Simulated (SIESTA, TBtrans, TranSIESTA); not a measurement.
## Transport through two Ta(110) faces with their outer planes 2.6 Å apart, first of a series

Aim: the trend of the conductance over a series that starts from two Ta(110) faces with their outer planes 2.6 Å apart. The current runs along the third cell vector; the first and last atoms are layers of the leads.

Calculated with SIESTA 5.4.2, TranSIESTA 5.4.2 and TBtrans 5.4.2; LDA, numerical atomic orbitals (SZP), PseudoDojo norm-conserving files converted to PSML; Green functions with half-infinite leads, in the first sound run; inputs show where later runs differ.

## 1. Set-up

The cell holds 12 atoms: 12 Ta. Cell: a = 3.320 Å, b = 2.875 Å, c = 28.424 Å, α = 90.0°, β = 90.0°, γ = 54.7°. Regions: left electrode layer, 4 atoms (4 Ta); scattering region, 4 atoms (4 Ta); right electrode layer, 4 atoms (4 Ta). The structure's axis is c.

Structure file:

```xyz
12
Lattice="3.3200 0.0000 0.0000 1.6600 2.3476 0.0000 0.0000 0.0000 28.4235" Properties=species:S:1:pos:R:3 pbc="T T T"
Ta    0.0000    0.0000    1.1738
Ta    1.6600    0.0000    3.5214
Ta    0.0000    0.0000    5.8690
Ta    1.6600    0.0000    8.2166
Ta    0.0000    0.0000   10.5642
Ta    1.6600    0.0000   12.9118
Ta    0.0000    0.0000   15.5118
Ta    1.6600    0.0000   17.8594
Ta    0.0000    0.0000   20.2070
Ta    1.6600    0.0000   22.5546
Ta    0.0000    0.0000   24.9021
Ta    1.6600    0.0000   27.2497
```

## 2. Bulk run of the lead

First the electrode alone: a periodic run of one principal layer, saved for the self-energies. Its Fermi level is the reference for all that follows.

File ELEC.fdf:

```
SystemLabel ELEC
NumberOfAtoms 4
NumberOfSpecies 1
%block ChemicalSpeciesLabel
  1 73 Ta
%endblock ChemicalSpeciesLabel
LatticeConstant 1.0 Ang
%block LatticeVectors
  3.320000 0.000000 0.000000
  1.660000 2.347595 0.000000
  0.000000 0.000000 9.390378
%endblock LatticeVectors
AtomicCoordinatesFormat Ang
%block AtomicCoordinatesAndAtomicSpecies
  0.000000 0.000000 1.173797 1
  1.660000 0.000000 3.521392 1
  0.000000 0.000000 5.868986 1
  1.660000 0.000000 8.216581 1
%endblock AtomicCoordinatesAndAtomicSpecies
XC.Functional LDA
XC.Authors PW92
PAO.BasisSize SZP
PAO.EnergyShift 0.01 Ry
PAO.SplitNorm 0.15
Mesh.Cutoff 300 Ry
ElectronicTemperature 300 K
Spin non-polarized
MaxSCFIterations 200
SCF.MustConverge true
SCF.DM.Tolerance 0.0001
SCF.H.Tolerance 0.001 eV
SCF.Mixer.Method Pulay
SCF.Mixer.Weight 0.05
SCF.Mixer.History 10
WriteMullikenPop 1
%block kgrid.MonkhorstPack
  8 0 0 0.0
  0 10 0 0.0
  0 0 10 0.0
%endblock kgrid.MonkhorstPack
Diag.ParallelOverK true
TS.HS.Save true
TS.DE.Save true
```

Started as:

```
OMP_NUM_THREADS=1 mpirun -n 4 siesta ELEC.fdf > s0.lead.out
```

What it wrote:

```text
[set-up: chosen lines alone; mixer, timer, moment and ruler lines and repeats of a warning are left out throughout]
                           *  WELCOME TO SIESTA  *
reinit: Reading from file ELEC.fdf
reinit: System Label: ELEC
Semicore shell(s) with  8 electrons included in the valence for Ta
%block PAO.Basis                 # Define Basis set
# WARNING: This information might be incomplete!
Ta                    5                    # Species label, number of l-shells
 n=5   0   1                         # n, l, Nzeta
   2.856
   1.000
 n=6   0   1                         # n, l, Nzeta
   6.722
   1.000
 n=5   1   1                         # n, l, Nzeta
   3.407
   1.000
 n=6   1   1                         # n, l, Nzeta
   6.722
   1.000
 n=5   2   1                         # n, l, Nzeta
   6.033
   1.000
%endblock PAO.Basis
siesta: System type = bulk
initatomlists: Number of atoms, orbitals, and projectors:      4    52   128
redata: Spin configuration                          = none
redata: Mesh Cutoff                                 =   300.0000 Ry
redata: Max. number of SCF Iter                     =      200
Total number of electrons:    52.000000
siesta: k-grid: Number of k-points = 449
Attempting to read DM from file... Failed...
InitMesh: MESH = 30 x 30 x 100 = 90000
InitMesh: Mesh cutoff (required, used) =   300.000   313.427 Ry
[...]
iscf     Eharris(eV)        E_KS(eV)     FreeEng(eV)     dDmax    Ef(eV) dHmax(eV)
   scf:    1    -7090.541939    -7087.482429    -7087.491093  1.837817 -2.982976  4.601335
   scf:    2    -7087.807393    -7087.645635    -7087.654834  0.009041 -3.031793  4.294524
   scf:    3    -7089.575017    -7088.761036    -7088.773635  0.116117 -3.741702  0.035008
   scf:    4    -7088.761362    -7088.761206    -7088.773822  0.000625 -3.737157  0.012706
   scf:    5    -7088.761624    -7088.761451    -7088.774133  0.002671 -3.733837  0.009208
   scf:    6    -7088.761450    -7088.761451    -7088.774133  0.000041 -3.733653  0.010141
   scf:    7    -7088.761466    -7088.761460    -7088.774144  0.000343 -3.735442  0.002219
   scf:    8    -7088.761462    -7088.761461    -7088.774145  0.000092 -3.736130  0.000080
SCF Convergence by DM+H criterion
max |DM_out - DM_in|         :     0.0000918582
max |H_out - H_in|      (eV) :     0.0000801911
SCF cycle converged after 8 iterations
[...]
siesta: E_KS(eV) =            -7088.7615
[...]
Max    0.000001    constrained
[...]
siesta: Final energy (eV):
siesta:  Band Struct. =   -1579.345034
siesta:       Kinetic =    1863.168512
siesta:       Hartree =     806.967293
siesta:         Edftu =       0.000000
siesta:       Eso     =       0.000000
siesta:    Ext. field =       0.000000
siesta:         Exch. =   -1451.060146
siesta:         Corr. =    -145.702263
siesta:     Bulk bias =       0.000000
siesta:   Exch.-corr. =   -1596.762409
siesta:  Ion-electron =   -3947.172328
siesta:       Ion-ion =   -4214.962528
siesta:       Ekinion =       0.000000
siesta: D3 dispersion =       0.000000
siesta:         Total =   -7088.761461
siesta:         Fermi =      -3.736130
[...]
WARNING: BASIS_ENTHALPY and BASIS_HARRIS_ENTHALPY files are deprecated. They will be removed in future releases.
[...]
Mulliken Atomic Populations:
Atom #   charge [q] valence [e]  Species
     1     0.000000   13.000000  Ta
     2    -0.000000   13.000000  Ta
     3     0.000000   13.000000  Ta
     4    -0.000000   13.000000  Ta
--------------------
 Total    -0.000000
[...]
Job completed
Job completed
```

Wall time 7 s (4 MPI ranks of Arm Neoverse V1, shared host); peak memory 0.66 GiB.

This step gave:

```
free energy                                    : -7088.7741 eV
Fermi energy                                   : -3.736 eV
orbitals                                       : 52
largest coupling past the next principal layer : 0 eV
```

SIESTA lists orbital radii in bohr. The longest on the lead's atoms, 6.72 bohr, is 3.56 Å, so two such orbitals overlap up to 7.11 Å; the nearest atoms of layers two apart are 11.85 Å apart. The projectors of the pseudopotentials let the Hamiltonian reach a little farther than the overlap.

The open system couples each principal layer to its neighbours alone. The stored Hamiltonian has no element past the next layer.

## 3. The junction at zero bias, case gap 2.6 Å

This step: LDA, numerical atomic orbitals (SZP), PseudoDojo norm-conserving files converted to PSML; open system by non-equilibrium Green functions (TranSIESTA 5.4.2).

Now the junction itself. A periodic cycle gives a start, then the density is found from Green functions with open boundaries, summed on a complex contour that starts below the deepest valence shell.

File DEV.fdf:

```
SystemLabel DEV
NumberOfAtoms 12
NumberOfSpecies 1
%block ChemicalSpeciesLabel
  1 73 Ta
%endblock ChemicalSpeciesLabel
LatticeConstant 1.0 Ang
%block LatticeVectors
  3.320000 0.000000 0.000000
  1.660000 2.347595 0.000000
  0.000000 0.000000 28.423540
%endblock LatticeVectors
AtomicCoordinatesFormat Ang
%block AtomicCoordinatesAndAtomicSpecies
  0.000000 0.000000 1.173797 1
  1.660000 0.000000 3.521392 1
  0.000000 0.000000 5.868986 1
  1.660000 0.000000 8.216581 1
  0.000000 0.000000 10.564175 1
  1.660000 0.000000 12.911770 1
  0.000000 0.000000 15.511770 1
  1.660000 0.000000 17.859364 1
  0.000000 0.000000 20.206959 1
  1.660000 0.000000 22.554553 1
  0.000000 0.000000 24.902148 1
  1.660000 0.000000 27.249742 1
%endblock AtomicCoordinatesAndAtomicSpecies
XC.Functional LDA
XC.Authors PW92
PAO.BasisSize SZP
PAO.EnergyShift 0.01 Ry
PAO.SplitNorm 0.15
Mesh.Cutoff 300 Ry
ElectronicTemperature 300 K
Spin non-polarized
MaxSCFIterations 200
SCF.MustConverge true
SCF.DM.Tolerance 0.002
SCF.H.Tolerance 0.03 eV
TS.SCF.DM.Tolerance 0.0001
TS.SCF.H.Tolerance 2.205e-04 Ry
SCF.Mixer.Method Pulay
SCF.Mixer.Weight 0.05
SCF.Mixer.History 10
WriteMullikenPop 1
%block kgrid.MonkhorstPack
  8 0 0 0.0
  0 10 0 0.0
  0 0 2 0.0
%endblock kgrid.MonkhorstPack
%block TS.Elecs
  Left
  Right
%endblock TS.Elecs
%block TS.Elec.Left
  HS ELEC.TSHS
  DM-init bulk
  chemical-potential Left
  semi-inf-direction -A3
  electrode-position 1
  bulk true
  Eta 0.0001 eV
  Out-of-core true
  tbt.Out-of-core false
%endblock TS.Elec.Left
%block TS.Elec.Right
  HS ELEC.TSHS
  DM-init bulk
  chemical-potential Right
  semi-inf-direction +A3
  electrode-position end -1
  bulk true
  Eta 0.0001 eV
  Out-of-core true
  tbt.Out-of-core false
%endblock TS.Elec.Right
%block TS.ChemPots
  Left
  Right
%endblock TS.ChemPots
%block TS.ChemPot.Left
  mu V/2
  contour.eq
    begin
      C-Left
      T-Left
    end
%endblock TS.ChemPot.Left
%block TS.Contour.C-Left
  part circle
  from -90.0 eV + V/2 to -10 kT + V/2
  points 40
  method g-legendre
%endblock TS.Contour.C-Left
%block TS.Contour.T-Left
  part tail
  from prev to inf
  points 10
  method g-fermi
%endblock TS.Contour.T-Left
%block TS.ChemPot.Right
  mu -V/2
  contour.eq
    begin
      C-Right
      T-Right
    end
%endblock TS.ChemPot.Right
%block TS.Contour.C-Right
  part circle
  from -90.0 eV - V/2 to -10 kT - V/2
  points 40
  method g-legendre
%endblock TS.Contour.C-Right
%block TS.Contour.T-Right
  part tail
  from prev to inf
  points 10
  method g-fermi
%endblock TS.Contour.T-Right
TS.Elecs.Neglect.Principal true
TS.Contours.Eq.Pole 2.5 eV
%block TS.Contours.nEq
  neq
%endblock TS.Contours.nEq
%block TS.Contour.nEq.neq
  part line
  from -|V|/2 - 5 kT to |V|/2 + 5 kT
  delta 0.02 eV
  method mid-rule
%endblock TS.Contour.nEq.neq
Diag.ParallelOverK true
SaveElectrostaticPotential true
DM.UseSaveDM true
SolutionMethod transiesta
TS.Voltage 0 eV
TS.SCF.dQ.Converge false
TS.Contours.nEq.Eta 0.005 eV
```

Started as:

```
OMP_NUM_THREADS=1 mpirun -n 4 siesta DEV.fdf > s0.scf0.out
```

What it wrote:

```text
[set-up: chosen lines alone; mixer, timer, moment and ruler lines and repeats of a warning are left out throughout]
                           *  WELCOME TO SIESTA  *
reinit: Reading from file DEV.fdf
reinit: System Label: DEV
Semicore shell(s) with  8 electrons included in the valence for Ta
# WARNING: This information might be incomplete!
siesta: System type = bulk
initatomlists: Number of atoms, orbitals, and projectors:     12   156   384
redata: Spin configuration                          = none
redata: Mesh Cutoff                                 =   300.0000 Ry
redata: Max. number of SCF Iter                     =      200
Total number of electrons:   156.000000
siesta: k-grid: Number of k-points = 93
Electrode: Left has very few k-points in the semi-infinite direction, at least 20 is recommended.
ts: Voltage                                         =    0.0000 Volts
ts: Electronic temperature                          =  300.000000 K
ts: Solution method                                 =    BTD
ts:           >> Electrodes <<
ts: >> Left
ts:   Semi-infinite direction for electrode         = negative wrt. E3
ts:   Chemical shift                                =    0.000000 eV
ts:   Electronic temperature                        =  300.000000 K
ts:   Bulk H, S in electrode region                 =    T
ts: >> Right
ts:   Semi-infinite direction for electrode         = positive wrt. E3
ts:   Chemical shift                                =    0.000000 eV
ts:   Electronic temperature                        =  300.000000 K
ts:   Bulk H, S in electrode region                 =    T
ts:            >> Residual contour <<
ts:    Number of poles                              =   16
ts:          >> Equilibrium contour <<
 Left principal cell is perfect!
 Right principal cell is perfect!
Attempting to read DM, EDM from TSDE file... Failed...
Attempting to read DM from file... Failed...
transiesta: Initialization run using siesta
InitMesh: MESH = 30 x 30 x 300 = 270000
InitMesh: Mesh cutoff (required, used) =   300.000   307.885 Ry
[...]
iscf     Eharris(eV)        E_KS(eV)     FreeEng(eV)     dDmax    Ef(eV) dHmax(eV)
   scf:    1   -21271.036562   -21261.290375   -21261.316792  1.837801 -2.959391 19.436426
   scf:    2   -21080.540939   -21205.760716   -21205.788388  0.090487 -3.345754117.881856
   scf:    3   -21243.070601   -21261.305272   -21261.331938  0.072056 -3.027242 23.101868
   scf:    4   -21260.771355   -21261.055025   -21261.081763  0.002391 -3.038676 25.518644
   scf:    5   -21267.494231   -21264.805332   -21264.837058  0.053992 -3.745916  8.538999
   scf:    6   -21266.409177   -21265.905710   -21265.946737  0.061438 -4.584192  3.246926
   scf:    7   -21265.727348   -21265.903113   -21265.944116  0.005551 -4.575068  3.417764
   scf:    8   -21265.920190   -21265.918982   -21265.959985  0.001175 -4.575158  2.863131
   scf:    9   -21262.785831   -21265.018264   -21265.058868  0.015787 -4.611098 14.859801
   scf:   10   -21265.768525   -21265.950188   -21265.991159  0.011513 -4.592265  1.307656
   scf:   11   -21264.082850   -21265.285069   -21265.325807  0.008475 -4.572274 12.577330
   scf:   12   -21266.014746   -21265.956825   -21265.997647  0.008676 -4.584068  0.748387
   scf:   13   -21265.956760   -21265.959341   -21266.000177  0.001140 -4.592947  0.201090
   scf:   14   -21265.959789   -21265.959777   -21266.000608  0.000405 -4.591110  0.030894
   scf:   15   -21265.959866   -21265.959822   -21266.000640  0.000219 -4.591654  0.036489
   scf:   16   -21265.960006   -21265.959917   -21266.000705  0.000535 -4.593654  0.009374
SCF Convergence by DM+H criterion
max |DM_out - DM_in|         :     0.0005347603
max |H_out - H_in|      (eV) :     0.0093737107
SCF cycle converged after 16 iterations
[...]
*  WELCOME TO TRANSIESTA  *
[...]
transiesta: Initializing bulk DM in electrodes.
[...]
transiesta: Charge distribution, target =    156.00000
Total charge                  [Q]  :    155.99717
Device                        [D]  :     50.95408
Left                          [E1] :    50.96045
Left                 / device [C1] :     1.04132
Right                         [E2] :    50.96045
Right                / device [C2] :     1.04132
Other                         [O]  :      1.03955
Excess charge                [dQ]  : -2.83159E-03
ts-q:         D        E1        C1        E2        C2         dQ
ts-q:    50.954    50.960     1.039    50.960     1.039 -0.765E-02
[...]
iscf     Eharris(eV)        E_KS(eV)     FreeEng(eV)     dDmax    Ef(eV) dHmax(eV)
ts-scf:    1   -25947.196424   -25947.284738   -25947.284738  0.002641 -4.593654  0.274003
ts-q:    51.008    50.960     1.045    50.960     1.043  0.566E-01
ts-scf:    2   -25948.021663   -25947.685236   -25947.685236  0.003777 -4.593654  2.810811
ts-q:    50.949    50.960     1.041    50.960     1.040 -0.836E-02
ts-scf:    3   -25946.922848   -25947.361045   -25947.361045  0.003431 -4.593654  0.606576
ts-q:    50.954    50.960     1.040    50.960     1.041 -0.354E-02
ts-scf:    4   -25947.403851   -25947.380998   -25947.380998  0.000756 -4.593654  0.298999
ts-q:    50.957    50.960     1.041    50.960     1.041 -0.903E-03
ts-scf:    5   -25947.392682   -25947.385932   -25947.385932  0.000603 -4.593654  0.037691
ts-q:    50.957    50.960     1.041    50.960     1.041  0.248E-03
ts-scf:    6   -25947.448517   -25947.416729   -25947.416729  0.000219 -4.593654  0.006154
ts-q:    50.957    50.960     1.042    50.960     1.041  0.404E-03
ts-scf:    7   -25947.419799   -25947.418197   -25947.418197  0.000037 -4.593654  0.010960
ts-q:    50.957    50.960     1.042    50.960     1.042  0.279E-04
ts-scf:    8   -25947.406384   -25947.412456   -25947.412456  0.000131 -4.593654  0.010990
ts-q:    50.959    50.960     1.042    50.960     1.042  0.283E-02
ts-scf:    9   -25947.459380   -25947.434811   -25947.434811  0.000139 -4.593654  0.118439
mix: Pulay -- inversion failed, > SVD [rank/size] 6 / 8
ts-q:    50.957    50.960     1.042    50.960     1.042  0.255E-03
ts-scf:   10   -25947.390808   -25947.413960   -25947.413960  0.000117 -4.593654  0.000931
ts-q:    50.957    50.960     1.042    50.960     1.042  0.251E-03
ts-scf:   11   -25947.413666   -25947.413815   -25947.413815  0.000006 -4.593654  0.000740
SCF Convergence by DM+H criterion
max |DM_out - DM_in|         :     0.0000064193
max |H_out - H_in|      (eV) :     0.0007397688
     Q(TS) - Q(dev)          :     0.0002510509
SCF cycle converged after 11 iterations
[...]
siesta: E_KS(eV) =           -21265.9165
[...]
Max    0.580771    constrained
[...]
Max    0.580771    constrained
[...]
transiesta: Charge distribution, target =    156.00000
Total charge                  [Q]  :    156.00025
Device                        [D]  :     50.95675
Left                          [E1] :    50.96045
Left                 / device [C1] :     1.04153
Right                         [E2] :    50.96045
Right                / device [C2] :     1.04153
Other                         [O]  :      1.03955
Excess charge                [dQ]  :  2.51051E-04
[...]
siesta: Final energy (eV):
siesta:  Band Struct. =   -4874.388605
siesta:       Kinetic =    5584.862613
siesta:       Hartree =    2352.562667
siesta:         Edftu =       0.000000
siesta:       Eso     =       0.000000
siesta:    Ext. field =       0.000000
siesta:         Exch. =   -4351.518111
siesta:         Corr. =    -436.991950
siesta:     Bulk bias =       0.000000
siesta:   Exch.-corr. =   -4788.510061
siesta:  Ion-electron =  -11838.784363
siesta:       Ion-ion =  -12576.047363
siesta:       Ekinion =       0.000000
siesta: D3 dispersion =       0.000000
siesta:         Total =  -21265.916507
ts:         E-dN  =       0.000000
ts:     Band Stru =   -1630.769952
ts:       Kinetic =    1869.621391
ts:      Ion-elec =  -12805.040448
ts:         Total =  -25947.413815
siesta:         Fermi =      -4.593654
siesta: Atomic forces (eV/Ang):
siesta:      1    0.000000   -0.000000    0.001439
siesta:      2    0.000000   -0.000000    0.001771
siesta:      3   -0.000000   -0.000000   -0.007517
siesta:      4    0.000000    0.000000   -0.139006
siesta:      5    0.000000    0.000000    0.088265
siesta:      6    0.000000   -0.000000    0.580771
siesta:      7    0.000000   -0.000000   -0.580661
siesta:      8    0.000000    0.000000   -0.088334
siesta:      9    0.000000    0.000000    0.139148
siesta:     10   -0.000000   -0.000000    0.007414
siesta:     11    0.000000   -0.000000   -0.001802
siesta:     12    0.000000   -0.000000   -0.001492
siesta: ----------------------------------------
siesta:    Tot   -0.000000    0.000000   -0.000002
[...]
WARNING: BASIS_ENTHALPY and BASIS_HARRIS_ENTHALPY files are deprecated. They will be removed in future releases.
[...]
Mulliken Atomic Populations:
Atom #   charge [q] valence [e]  Species
     1     0.000000   13.000000  Ta
     2    -0.000000   13.000000  Ta
     3     0.000001   12.999999  Ta
     4    -0.000989   13.000989  Ta
     5    -0.022835   13.022835  Ta
     6     0.023691   12.976309  Ta
     7     0.023692   12.976308  Ta
     8    -0.022824   13.022824  Ta
     9    -0.000988   13.000988  Ta
    10     0.000000   13.000000  Ta
    11     0.000000   13.000000  Ta
    12    -0.000000   13.000000  Ta
--------------------
 Total    -0.000251
[...]
Job completed
Job completed
```

Run time: 44 s. Hardware: 4 MPI ranks; peak memory 0.82 GiB.

This step gave:

| Quantity | Value |
| --- | --- |
| orbitals | 156 |
| excess charge of the open region | 2.51e-4 e |

The open region is not held to a fixed charge; it ends 2.5e-4 electron over neutrality, which is small.

[end of part 1 of 4]

[Logs are printed without paths, hosts, clocks, repeated set-up lines and the standing remarks that a program may print on its own settings, such as how far it seeks lower states.]

[Hosts, paths, dates, database ids (printed as entryN), source tags and the programs' standing remarks are cut or masked in the printed files.]

[The hand estimate by Mott's formula is printed only where it lies within 25 % of the full integral.]
